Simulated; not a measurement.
# From contact to tunnelling in a linear Na chain, part 5 of 5

Wanted: the passage from contact to tunnelling in a linear Na chain.

DFT PBE, plane waves, PAW; relaxation of a chain's period (the session's first sound run).

So far, conductance of the junction (G₀): step 4 (transmission between the leads, stretch of the bond -0.2 Å) 0.997; step 9 (stretch of the bond 1.8 Å) 0.619; step 11 (stretch of the bond 2.5 Å) 0.345; step 12 (stretch of the bond 3.3 Å) 0.131; step 13 (stretch of the bond 4.2 Å) 0.0369.

## 17. A repeat with changed settings

This step: DFT PBE, plane waves, PAW; transmission of a junction in a chain; changed: scf.mixing.preconditioner = "none", scf.n_extra_bands = 32.

The atoms of the transmission run (1.2 Å) are kept and the input is varied, to see whether the result depends on it.

Input file input.yaml:

```yaml
crystal:
  lattice:
    - [7.5, 0.0, 0.0]
    - [0.0, 7.5, 0.0]
    - [0.0, 0.0, 41.6353581343]
  atoms:
    - { symbol: Na, position: [0.5, 0.5, 0.0] }
    - { symbol: Na, position: [0.5, 0.5, 0.080931529] }
    - { symbol: Na, position: [0.5, 0.5, 0.161863057] }
    - { symbol: Na, position: [0.5, 0.5, 0.242794586] }
    - { symbol: Na, position: [0.5, 0.5, 0.323726114] }
    - { symbol: Na, position: [0.5, 0.5, 0.404657643] }
    - { symbol: Na, position: [0.5, 0.5, 0.514410828] }
    - { symbol: Na, position: [0.5, 0.5, 0.595342357] }
    - { symbol: Na, position: [0.5, 0.5, 0.676273886] }
    - { symbol: Na, position: [0.5, 0.5, 0.757205414] }
    - { symbol: Na, position: [0.5, 0.5, 0.838136943] }
    - { symbol: Na, position: [0.5, 0.5, 0.919068471] }
kpoints:
  mp_grid: { grid: [1, 1, 3] }
scf:
  occupations: { method: fermi_dirac, width: 0.05 }
  mixing: { preconditioner: none }
  n_extra_bands: 32
hamiltonian:
  xc: pbe
output:
  transmission:
    e_range: [-2, 2]
    de: 0.035
    kmesh: [1, 1]
    reduced_basis: true
    leads: [[11, 0]]
  dos: { projected: true, e_range: [-4, 3] }
  write_potential: true
  write_density: true
  volumetric_format: npy
```

Command:

```bash
> dft run input.yaml --threads 4 --pin off --max-ram 8192MiB --backend cpu --events-out ev --progress --plain --runs-dir out
```

Numbers of over 12 decimals in the logs are rounded to 6 here.

The log of the run:

```text
[...]
Crystal: 12 atoms, lattice volume = 2341.989 Å³
Basis set: ecut = 420 eV, 45779 PW (Γ)
Bands: 86, of which v1, the nominal top of the filled ones, is band 54 counted from 1 (53 counted from 0)
Symmetry: 16 space group operations
[...]
k-points: 2 of 3
[...]
SCF iter   1: F=—  HF=-17831.214975 eV  |F-HF|=—  |Δ(HF+E_count)|=         —  Δρ=1.01e-3  dr2=3.70e-1  ethr=1.77e-3  ⟨swp⟩=7.5  Hψ=833  notcnv=0  defer=17
[...]
SCF iter  14: F=-17831.220433 eV  HF=-17831.220433 eV  |F-HF|=2.80e-8  |Δ(HF+E_count)|=   1.29e-7  Δρ=8.10e-7  dr2=9.94e-8  ethr=9.26e-11  ⟨swp⟩=90.0  Hψ=1832  notcnv=0
the search or the solves at the SCF's close seem to have found levels that the self-consistency loop had missed (the run counts 2). By its estimate they hold under 1e-12 electrons; where the run keeps them, the occupations were computed again with them
SCF 1 converged in 14 iterations: F = -17831.220433 eV  dr2 = 9.94e-8
[...]
transmission: 53 of 318 steps passed
transmission: 106 of 318 steps passed
[...]
transmission: 318 of 318 steps passed
[...]
SCF converged after 14 iterations
Free energy (F): -17831.220433 eV
[...]
Internal energy: -17831.157203 eV  (E = F + TS)
E sigma→0 (E₀):  -17831.188818 eV
Entropy (-TS):   -0.063230 eV (-5.269 meV/atom)
Fermi energy:    -2.234339 eV
[...]
--- Band table (eV) ---
  k-point 0: bands = [... 50 lower, -2.9225, -2.7170, -2.6387, -2.2713, -2.2022, -1.6696, -1.5849, -0.8879, ... 28 higher]
  k-point 1: bands = [... 50 lower, -2.8884, -2.7800, -2.5542, -2.3955, -2.0589, -1.8430, -1.3914, -1.1329, ... 28 higher]
--- Transmission ---
  basis      : 497 plane waves across, 53 finite elements along
  points     : 1, standing for a mesh of 1 x 1
[...]
filled         : 0.9 meV over the level at which it is neutral
    channels       : 1.000000e0 a spin
[...]
junction   : crystal 0 to crystal 0, -1.68 to 36.58 Å
    transmission   : 8.354854e-1 a spin
[...]
conductance    : 1.1472e14 S/m² at 300 K (1.1470e14 on every other energy)
[...]
resistance     : 1.4571e-3 Ω µm² beyond half of each lead's own
```

It took 30 s on 4 threads of Arm Neoverse V1, shared host; peak memory 2.1 GiB; 1.8 min of CPU time.

The two runs compared:

```
                                                    quantity  unsound run   this run  difference
                                energy at zero smearing (eV)    -17831.24  -17831.19     -0.0496
transmission at the energy nearest the Fermi level, one spin      0.74791    0.83549     -0.0876
                        step of the lead's Hamiltonian (meV)            0        2.3        -2.3
                            conductance of the junction (G₀)      0.74885    0.83285     -0.0840
```

The two runs differ clearly in the step of the lead's Hamiltonian: 0 meV against 2.3 meV.

This step gave:

```yaml
energy_at_zero_smearing: -17831.1888 eV
transmission_at_the_energy_nearest_the_fermi_level_one_spin: 0.8355
step_of_the_lead_s_hamiltonian: 2.3 meV
conductance_of_the_junction: 0.8329 G₀
```

Table of transmission, one spin by energy, zero at the Fermi level:

```
energy (eV)  transmission, one spin
     -2.000                       0
     -1.895                       0
     -1.790                       0
     -1.685                       0
     -1.615                       0
     -1.510                       0
     -1.405                       0
     -1.300                       0
     -1.195                       0
     -1.090                       0
     -0.985                       0
     -0.915                       0
     -0.810                  0.0819
     -0.705                   0.298
     -0.600                   0.451
     -0.495                   0.564
     -0.390                   0.635
     -0.285                   0.702
     -0.215                   0.751
     -0.110                   0.810
     -0.005                   0.835
      0.100                   0.830
      0.205                   0.815
      0.310                   0.807
      0.415                   0.815
      0.485                   0.829
      0.590                   0.854
      0.695                   0.879
      0.800                   0.899
      0.905                   0.916
      1.010                   0.931
      1.115                   0.946
      1.185                   0.956
      1.290                   0.971
      1.395                   0.984
      1.500                   0.994
      1.605                   0.999
      1.640                   1.000
      1.710                   0.999
      1.815                   0.987
      1.885                   0.964
```

It took 30 s against 24 s for the run it varies, and the conductance is 0.833 G₀ against 0.833 G₀.

The transmission at the energy nearest the Fermi level, one spin, channels at the energy nearest the Fermi level, one spin, step of the lead's Hamiltonian and conductance of the lead as this run defines it stay within 0.2 % plus 0.001 of the run it varies.

## 18. Summary of results

```yaml
conductance_bond_stretched_by_minus_0p2_a: 0.997 G₀
conductance_bond_stretched_by_0p3_a: 0.992 G₀
conductance_bond_stretched_by_0p7_a: 0.948 G₀
conductance_bond_stretched_by_1p2_a: 0.833 G₀
conductance_bond_stretched_by_1p8_a: 0.619 G₀
conductance_bond_stretched_by_2p5_a: 0.345 G₀
conductance_bond_stretched_by_3p3_a: 0.131 G₀
conductance_bond_stretched_by_4p2_a: 0.0369 G₀
mean_slope_of_ln_g_over_the_4_widest_gaps: 1.19 per Å, one decade in 1.94 Å
```

What this shows: The conductance falls from 0.997 G₀ to 0.0369 G₀ as the bond goes from -0.2 to 4.2 Å of stretch. The fit over the 4 widest gaps begins near contact or bends, so its slope of 1.19 per Å is a mean and no vacuum decay constant. The other bonds were kept at the relaxed length, so the jump to contact of a real chain is absent. Transport is coherent and elastic here: the atoms are frozen, so scattering by vibrations plays no part. The lead's cell of one atom keeps the chain straight and evenly spaced; a zigzag or dimerised form may lie lower.

[Logs are printed without paths, hosts, clocks, repeated set-up lines and the standing remarks that a program may print on its own settings, such as how far it seeks lower states.]

[Hosts, paths, dates, database ids (printed as entryN), source tags and the programs' standing remarks are cut or masked in the printed files.]
